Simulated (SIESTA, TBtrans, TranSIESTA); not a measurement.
# Green-function transport: Cu chain with one bond drawn out by 0.9 Å, part 2 of 2

Aim: the current through Cu chain with one bond drawn out by 0.9 Å as the bias grows, with the potential solved under bias. The current runs along the third cell vector; the first and last atoms are layers of the leads.

SIESTA 5.4.2, TranSIESTA 5.4.2 and TBtrans 5.4.2; LDA, numerical atomic orbitals (SZP), PseudoDojo norm-conserving files converted to PSML; Green functions with half-infinite leads (the session's first sound run).

So far, transmission at the Fermi level: step 4 (T(E) at 0 V) 0.744; step 6 (bias 0.2 V) 0.786; step 8 (bias 0.4 V) 0.776.

## Step 9: The open system under bias, bias 0.6 V

This step: LDA, numerical atomic orbitals (SZP), PseudoDojo norm-conserving files converted to PSML; open system by non-equilibrium Green functions (TranSIESTA 5.4.2).

The bias moves on to 0.6 V from the last converged density.

Contents of DEV.fdf:

```
SystemLabel DEV
NumberOfAtoms 12
NumberOfSpecies 1
%block ChemicalSpeciesLabel
  1 29 Cu
%endblock ChemicalSpeciesLabel
LatticeConstant 1.0 Ang
%block LatticeVectors
  9.000000 0.000000 0.000000
  0.000000 9.000000 0.000000
  0.000000 0.000000 28.500000
%endblock LatticeVectors
AtomicCoordinatesFormat Ang
%block AtomicCoordinatesAndAtomicSpecies
  4.500000 4.500000 1.150000 1
  4.500000 4.500000 3.450000 1
  4.500000 4.500000 5.750000 1
  4.500000 4.500000 8.050000 1
  4.500000 4.500000 10.350000 1
  4.500000 4.500000 12.650000 1
  4.500000 4.500000 15.850000 1
  4.500000 4.500000 18.150000 1
  4.500000 4.500000 20.450000 1
  4.500000 4.500000 22.750000 1
  4.500000 4.500000 25.050000 1
  4.500000 4.500000 27.350000 1
%endblock AtomicCoordinatesAndAtomicSpecies
XC.Functional LDA
XC.Authors PW92
PAO.BasisSize SZP
PAO.EnergyShift 0.01 Ry
PAO.SplitNorm 0.15
Mesh.Cutoff 300 Ry
ElectronicTemperature 300 K
Spin non-polarized
MaxSCFIterations 120
SCF.MustConverge true
SCF.DM.Tolerance 0.002
SCF.H.Tolerance 0.03 eV
TS.SCF.DM.Tolerance 0.0001
TS.SCF.H.Tolerance 3.675e-04 Ry
SCF.Mixer.Method Pulay
SCF.Mixer.Weight 0.1
SCF.Mixer.History 4
WriteMullikenPop 1
%block kgrid.MonkhorstPack
  1 0 0 0.0
  0 1 0 0.0
  0 0 6 0.0
%endblock kgrid.MonkhorstPack
%block TS.Elecs
  Left
  Right
%endblock TS.Elecs
%block TS.Elec.Left
  HS ELEC.TSHS
  DM-init bulk
  chemical-potential Left
  semi-inf-direction -A3
  electrode-position 1
  bulk true
  Eta 0.0001 eV
  Out-of-core true
  tbt.Out-of-core false
%endblock TS.Elec.Left
%block TS.Elec.Right
  HS ELEC.TSHS
  DM-init bulk
  chemical-potential Right
  semi-inf-direction +A3
  electrode-position end -1
  bulk true
  Eta 0.0001 eV
  Out-of-core true
  tbt.Out-of-core false
%endblock TS.Elec.Right
%block TS.ChemPots
  Left
  Right
%endblock TS.ChemPots
%block TS.ChemPot.Left
  mu V/2
  contour.eq
    begin
      C-Left
      T-Left
    end
%endblock TS.ChemPot.Left
%block TS.Contour.C-Left
  part circle
  from -130.0 eV + V/2 to -10 kT + V/2
  points 40
  method g-legendre
%endblock TS.Contour.C-Left
%block TS.Contour.T-Left
  part tail
  from prev to inf
  points 10
  method g-fermi
%endblock TS.Contour.T-Left
%block TS.ChemPot.Right
  mu -V/2
  contour.eq
    begin
      C-Right
      T-Right
    end
%endblock TS.ChemPot.Right
%block TS.Contour.C-Right
  part circle
  from -130.0 eV - V/2 to -10 kT - V/2
  points 40
  method g-legendre
%endblock TS.Contour.C-Right
%block TS.Contour.T-Right
  part tail
  from prev to inf
  points 10
  method g-fermi
%endblock TS.Contour.T-Right
TS.Elecs.Neglect.Principal true
TS.Contours.Eq.Pole 2.5 eV
%block TS.Contours.nEq
  neq
%endblock TS.Contours.nEq
%block TS.Contour.nEq.neq
  part line
  from -|V|/2 - 5 kT to |V|/2 + 5 kT
  delta 0.02 eV
  method mid-rule
%endblock TS.Contour.nEq.neq
SaveElectrostaticPotential true
DM.UseSaveDM true
SolutionMethod transiesta
TS.Voltage 0.6 eV
TS.SCF.dQ.Converge false
TS.Contours.nEq.Eta 0.005 eV
```

On the command line:

```console
> OMP_NUM_THREADS=1 mpirun -n 2 siesta DEV.fdf > main.scf0.6.out
```

Run time: 11 s. Hardware: 2 MPI ranks of Arm Neoverse V1, shared host; peak memory 0.59 GiB.

Electrostatic, mean over the points within 1.5 Å of the atoms' projections. The potential energy less that at 0 V, bias 0.6 V by z:

```csv
z (Å),"potential energy less that at 0 V, bias 0.6 V (eV)"
0,0.300
1,0.287
2,0.274
3,0.261
4,0.248
5,0.236
6,0.225
7,0.218
8,0.216
9,0.275
10,0.189
11,0.109
12,0.160
13,0.186
14,0.0302
15,-0.115
16,-0.204
17,-0.108
18,-0.118
19,-0.229
20,-0.254
21,-0.230
22,-0.227
23,-0.234
24,-0.244
25,-0.256
26,-0.269
27,-0.282
28,-0.295
```

The open region is not held to a fixed charge; it ends 0.043 electron under neutrality, which can shift levels. Over a third of the bias falls in the electrode layers or within 2 Å of them; a longer scattering region was not tried.

## Step 10: Transmission and current under bias, bias 0.6 V

This step: LDA, numerical atomic orbitals (SZP), PseudoDojo norm-conserving files converted to PSML; open system by non-equilibrium Green functions (TBtrans 5.4.2).

Contents of TBT.fdf:

```
TS.Voltage 0.6 eV
%block TBT.k
  1 0 0 0.0
  0 1 0 0.0
  0 0 1 0.0
%endblock TBT.k
%block TBT.Contour.line
  from -2.0125 eV to 2.0125 eV
  delta 0.025 eV
  method mid-rule
%endblock TBT.Contour.line
TBT.T.Bulk true
TBT.DOS.Gf true
TBT.T.Eig 3
TBT.Elecs.Eta 0.0001 eV
TBT.DOS.A true
TBT.Current.Orb true
%include DEV.fdf
```

On the command line:

```console
> OMP_NUM_THREADS=1 mpirun -n 2 tbtrans TBT.fdf > main.tbt0.6.out
```

Wall time 2 s (2 MPI ranks); peak memory 0.19 GiB.

One spin; bias 0.6 V. Table of transmission by energy, zero at the mean Fermi level:

energy (eV), transmission and a bar from the least value:
```
   -2.000       0.38 
   -1.900       0.41 #
   -1.800       0.44 ##
   -1.700       0.47 ###
   -1.600       0.49 ###
   -1.500       0.51 ####
   -1.400       0.53 ####
   -1.300       0.59 #######
   -1.200       0.56 ######
   -1.100       0.57 ######
   -1.000       0.54 #####
   -0.900       0.56 #####
   -0.800       0.61 #######
   -0.700       0.72 ###########
   -0.600       0.88 ###############
   -0.500       1.17 ########################
   -0.400       1.26 ###########################
   -0.375       1.35 ##############################
   -0.325       1.28 ############################
   -0.300       0.70 ##########
   -0.200       0.75 ###########
   -0.100       0.75 ###########
    0.000       0.75 ###########
    0.100       0.78 ############
    0.200       0.82 ##############
    0.300       0.85 ###############
    0.400       0.87 ###############
    0.500       0.89 ################
    0.600       0.90 ################
    0.700       0.91 ################
    0.800       0.92 ################
    0.900       0.92 #################
    1.000       0.93 #################
    1.100       0.94 #################
    1.200       0.95 ##################
    1.300       0.96 ##################
    1.400       0.97 ##################
    1.500       0.98 ##################
    1.600       0.99 ###################
    1.700       0.99 ###################
    1.800       1.00 ###################
    1.900       1.00 ###################
    2.000       1.00 ###################
```

The current is 36.4 μA for both spins, so I/V is 0.784 G0. TBtrans prints one spin, half of that.

## Step 11: Self-consistent junction under bias, bias 0.8 V

This step: LDA, numerical atomic orbitals (SZP), PseudoDojo norm-conserving files converted to PSML; open system by non-equilibrium Green functions (TranSIESTA 5.4.2).

The bias moves on to 0.8 V from the last converged density.

Changes to DEV.fdf since step 9:

```diff
@@ -134,3 +134,3 @@
 SolutionMethod transiesta
-TS.Voltage 0.6 eV
+TS.Voltage 0.8 eV
 TS.SCF.dQ.Converge false
```

On the command line:

```console
> OMP_NUM_THREADS=1 mpirun -n 2 siesta DEV.fdf > main.scf0.8.out
```

Run time: 14 s. Hardware: 2 MPI ranks; peak memory 0.65 GiB.

Electrostatic, mean over the points within 1.5 Å of the atoms' projections. The potential energy less that at 0 V, bias 0.8 V by z:

```csv
z (Å),"potential energy less that at 0 V, bias 0.8 V (eV)"
0,0.400
1,0.382
2,0.363
3,0.345
4,0.326
5,0.309
6,0.293
7,0.281
8,0.278
9,0.355
10,0.195
11,0.100
12,0.180
13,0.227
14,0.0378
15,-0.158
16,-0.284
17,-0.157
18,-0.179
19,-0.305
20,-0.339
21,-0.312
22,-0.306
23,-0.313
24,-0.326
25,-0.342
26,-0.358
27,-0.376
28,-0.394
```

The open region is not held to a fixed charge; it ends 0.046 electron under neutrality, which can shift levels. Over a third of the bias falls in the electrode layers or within 2 Å of them; a longer scattering region was not tried.

## Step 12: Transmission and current under bias, bias 0.8 V

This step: LDA, numerical atomic orbitals (SZP), PseudoDojo norm-conserving files converted to PSML; open system by non-equilibrium Green functions (TBtrans 5.4.2).

Changes to TBT.fdf since step 10:

```diff
@@ -1,2 +1,2 @@
-TS.Voltage 0.6 eV
+TS.Voltage 0.8 eV
 %block TBT.k
```

On the command line:

```console
> OMP_NUM_THREADS=1 mpirun -n 2 tbtrans TBT.fdf > main.tbt0.8.out
```

Elapsed: 2 s, on 2 MPI ranks; peak memory 0.2 GiB.

One spin; bias 0.8 V. The transmission by energy, zero at the mean Fermi level:

```csv
energy (eV),transmission
-2.000,0.378
-1.900,0.407
-1.800,0.433
-1.700,0.457
-1.600,0.477
-1.500,0.495
-1.400,0.509
-1.300,0.521
-1.200,0.552
-1.100,0.512
-1.000,0.518
-0.900,0.555
-0.800,0.652
-0.700,0.794
-0.600,0.946
-0.500,1.14
-0.425,0.921
-0.400,0.624
-0.300,0.724
-0.200,0.723
-0.100,0.703
0.000,0.700
0.100,0.757
0.200,0.819
0.300,0.854
0.400,0.876
0.500,0.889
0.600,0.899
0.700,0.908
0.800,0.917
0.900,0.925
1.000,0.934
1.100,0.944
1.200,0.953
1.300,0.962
1.400,0.971
1.500,0.979
1.600,0.986
1.700,0.993
1.800,0.997
1.900,0.999
2.000,0.999
```

The current is 47.0 μA for both spins, so I/V is 0.758 G0. TBtrans prints one spin, half of that. By hand: Landauer's sum over the window from -0.4 to 0.4 eV: T at five even points is 0.624, 0.723, 0.700, 0.819, 0.876, Simpson's rule gives a mean of 0.755, and I ≈ 77.48 µS × 0.755 × 0.8 V = 46.8 μA, with sharp Fermi edges.

## Step 13: Self-consistent junction under bias, bias 1 V

This step: LDA, numerical atomic orbitals (SZP), PseudoDojo norm-conserving files converted to PSML; open system by non-equilibrium Green functions (TranSIESTA 5.4.2).

The bias moves on to 1 V from the last converged density.

Changes to DEV.fdf since step 11:

```diff
@@ -134,3 +134,3 @@
 SolutionMethod transiesta
-TS.Voltage 0.8 eV
+TS.Voltage 1.0 eV
 TS.SCF.dQ.Converge false
```

On the command line:

```console
> OMP_NUM_THREADS=1 mpirun -n 2 siesta DEV.fdf > main.scf1.out
```

It took 16 s on 2 MPI ranks; peak memory 0.65 GiB.

Electrostatic, mean over the points within 1.5 Å of the atoms' projections. Potential energy less that at 0 V, bias 1 V against z:

```csv
z (Å),"potential energy less that at 0 V, bias 1 V (eV)"
0,0.500
1,0.475
2,0.449
3,0.421
4,0.394
5,0.366
6,0.340
7,0.321
8,0.323
9,0.432
10,0.0643
11,-0.0479
12,0.0495
13,0.119
14,-0.00263
15,-0.239
16,-0.398
17,-0.242
18,-0.289
19,-0.396
20,-0.432
21,-0.405
22,-0.391
23,-0.396
24,-0.410
25,-0.427
26,-0.447
27,-0.468
28,-0.491
```

The open region is not held to a fixed charge; it ends 0.059 electron under neutrality, which can shift levels. Over a third of the bias falls in the electrode layers or within 2 Å of them; a longer scattering region was not tried.

## Step 14: The series together

The runs compared:

```csv
bias (V),excess charge of the open region (e)
0.2,-0.0431
0.4,-0.0429
0.6,-0.0425
0.8,-0.0456
1,-0.0586
```

The runs together. Table of potential energy less that at 0 V by z:

```csv
z (Å),0.2 (eV),0.4 (eV),0.6 (eV),0.8 (eV),1 (eV)
0,0.1000,0.200,0.300,0.400,0.500
1,0.0952,0.191,0.287,0.382,0.475
2,0.0905,0.182,0.274,0.363,0.449
3,0.0857,0.172,0.261,0.345,0.421
4,0.0811,0.163,0.248,0.326,0.394
5,0.0766,0.155,0.236,0.309,0.366
6,0.0726,0.147,0.225,0.293,0.340
7,0.0696,0.141,0.218,0.281,0.321
8,0.0688,0.138,0.216,0.278,0.323
9,0.0893,0.183,0.275,0.355,0.432
10,0.0542,0.121,0.189,0.195,0.0643
11,0.0322,0.0706,0.109,0.100,-0.0479
12,0.0544,0.110,0.160,0.180,0.0495
13,0.0577,0.121,0.186,0.227,0.119
14,0.00933,0.0194,0.0302,0.0378,-0.00263
15,-0.0330,-0.0730,-0.115,-0.158,-0.239
16,-0.0594,-0.128,-0.204,-0.284,-0.398
17,-0.0303,-0.0658,-0.108,-0.157,-0.242
18,-0.0179,-0.0622,-0.118,-0.179,-0.289
19,-0.0744,-0.151,-0.229,-0.305,-0.396
20,-0.0868,-0.169,-0.254,-0.339,-0.432
21,-0.0748,-0.151,-0.230,-0.312,-0.405
22,-0.0742,-0.149,-0.227,-0.306,-0.391
23,-0.0766,-0.154,-0.234,-0.313,-0.396
24,-0.0803,-0.161,-0.244,-0.326,-0.410
25,-0.0845,-0.170,-0.256,-0.342,-0.427
26,-0.0890,-0.179,-0.269,-0.358,-0.447
27,-0.0936,-0.188,-0.282,-0.376,-0.468
28,-0.0983,-0.197,-0.295,-0.394,-0.491
```

## Step 15: Transmission and current under bias, bias 1 V

This step: LDA, numerical atomic orbitals (SZP), PseudoDojo norm-conserving files converted to PSML; open system by non-equilibrium Green functions (TBtrans 5.4.2).

Changes to TBT.fdf since step 12:

```diff
@@ -1,2 +1,2 @@
-TS.Voltage 0.8 eV
+TS.Voltage 1.0 eV
 %block TBT.k
```

On the command line:

```console
> OMP_NUM_THREADS=1 mpirun -n 2 tbtrans TBT.fdf > main.tbt1.out
```

Run time: 2 s. Hardware: 2 MPI ranks; peak memory 0.2 GiB.

One spin; bias 1 V. Table of transmission by energy, zero at the mean Fermi level:

energy (eV), transmission and a bar from the least value:
```
   -2.000       0.38 #####
   -1.900       0.41 ######
   -1.800       0.43 #######
   -1.700       0.46 ########
   -1.600       0.47 ########
   -1.500       0.49 #########
   -1.400       0.51 #########
   -1.300       0.52 ##########
   -1.200       0.51 #########
   -1.100       0.53 ##########
   -1.000       0.58 ############
   -0.900       0.68 ###############
   -0.800       0.82 ###################
   -0.700       0.99 #########################
   -0.600       1.15 ##############################
   -0.500       0.22 
   -0.400       0.32 ###
   -0.300       0.41 ######
   -0.200       0.58 ############
   -0.100       0.70 ################
    0.000       0.79 ##################
    0.100       0.83 ####################
    0.200       0.85 ####################
    0.300       0.87 #####################
    0.400       0.88 #####################
    0.500       0.90 ######################
    0.600       0.91 ######################
    0.700       0.92 ######################
    0.800       0.92 #######################
    0.900       0.93 #######################
    1.000       0.94 #######################
    1.100       0.95 ########################
    1.200       0.96 ########################
    1.300       0.97 ########################
    1.400       0.98 ########################
    1.500       0.99 #########################
    1.600       0.99 #########################
    1.700       1.00 #########################
    1.800       1.00 #########################
    1.900       1.00 #########################
    2.000       0.99 #########################
```

The current is 53.2 μA for both spins, so I/V is 0.687 G0. TBtrans prints one spin, half of that. By hand: Landauer's sum over the window from -0.5 to 0.5 eV: T at five even points is 0.219, 0.564, 0.786, 0.859, 0.900, Simpson's rule gives a mean of 0.699, and I ≈ 77.48 µS × 0.699 × 1 V = 54.1 μA, with sharp Fermi edges.

## Step 16: The series together

The series side by side:

```csv
bias (V),"current (A, both spins)"
0.2,1.28e-5
0.4,2.47e-5
0.6,3.64e-5
0.8,4.70e-5
1,5.32e-5
```

The runs together. The transmission by energy, zero at the mean Fermi level:

```csv
energy (eV),0.2,0.4,0.6,0.8,1
-2.000,0.392,0.387,0.381,0.378,0.384
-1.800,0.459,0.451,0.441,0.433,0.433
-1.600,0.512,0.502,0.490,0.477,0.475
-1.400,0.566,0.562,0.525,0.509,0.506
-1.200,0.587,0.576,0.562,0.552,0.510
-1.000,0.597,0.590,0.538,0.518,0.583
-0.800,0.613,0.608,0.612,0.652,0.818
-0.600,0.865,0.984,0.880,0.946,1.15
-0.500,0.998,1.04,1.17,1.14,0.219
-0.425,1.09,1.12,1.20,0.921,0.315
-0.400,1.12,1.16,1.26,0.624,0.318
-0.375,1.16,1.20,1.35,0.680,0.308
-0.325,1.23,1.31,1.28,0.718,0.250
-0.275,1.33,1.51,0.725,0.727,0.508
-0.225,1.47,1.49,0.746,0.725,0.558
-0.200,1.57,0.697,0.750,0.723,0.579
-0.175,1.72,0.725,0.753,0.719,0.608
-0.125,1.75,0.751,0.754,0.708,0.672
0.000,0.786,0.776,0.754,0.700,0.786
0.200,0.834,0.828,0.821,0.819,0.851
0.400,0.871,0.872,0.872,0.876,0.879
0.600,0.894,0.895,0.896,0.899,0.909
0.800,0.914,0.915,0.915,0.917,0.924
1.000,0.933,0.934,0.934,0.934,0.942
1.200,0.953,0.953,0.953,0.953,0.961
1.400,0.971,0.971,0.971,0.971,0.978
1.600,0.986,0.986,0.986,0.986,0.993
1.800,0.997,0.997,0.997,0.997,1.000
2.000,1.000,1.000,0.999,0.999,0.994
```

## Step 17: The I-V curve

This step: LDA, numerical atomic orbitals (SZP), PseudoDojo norm-conserving files converted to PSML; open system by non-equilibrium Green functions (SIESTA post-processed).

The currents of all voltages are gathered, beside the estimate that a fixed zero-bias T(E) would give.

Current through one cell, both spins against bias:

```csv
bias (V),self-consistent (μA),from the zero-bias transmission (μA)
0.000,0,0
0.200,12.8,18.9
0.400,24.7,37.9
0.600,36.4,55.1
0.800,47.0,71.2
1.000,53.2,86.2
```

## Step 18: Outcome

* conductance, first run: 1.13 G₀
* current at 1 V, first run: 53.2 μA

**Reading.** The junction conducts 1.13 G0 at zero bias and carries 53.2 μA at 1 V. The junction passes 61 % of what the lead's channels allow (their thermal mean is 1.85). A band edge or a sharp feature lies within a few thermal energies of the Fermi level, so the conductance differs from T(E_F), and it and the thermopower move with small shifts of the levels. At 1 V the self-consistent current is 0.62 times what the zero-bias transmission gives. The geometry stands as built, unrelaxed; at zero bias the first case bears forces up to 0.50 eV/Å on atoms away from the electrode layers. A band edge of the lead lies within 0.04 eV of the Fermi level in the case first run, so small shifts move those values. The leads are evenly spaced chains of single atoms, an idealisation: real ones can dimerise or buckle, and some carry moments.

[Logs are printed without paths, hosts, clocks, repeated set-up lines and the standing remarks that a program may print on its own settings, such as how far it seeks lower states.]

[Hosts, paths, dates, database ids (printed as entryN), source tags and the programs' standing remarks are cut or masked in the printed files.]
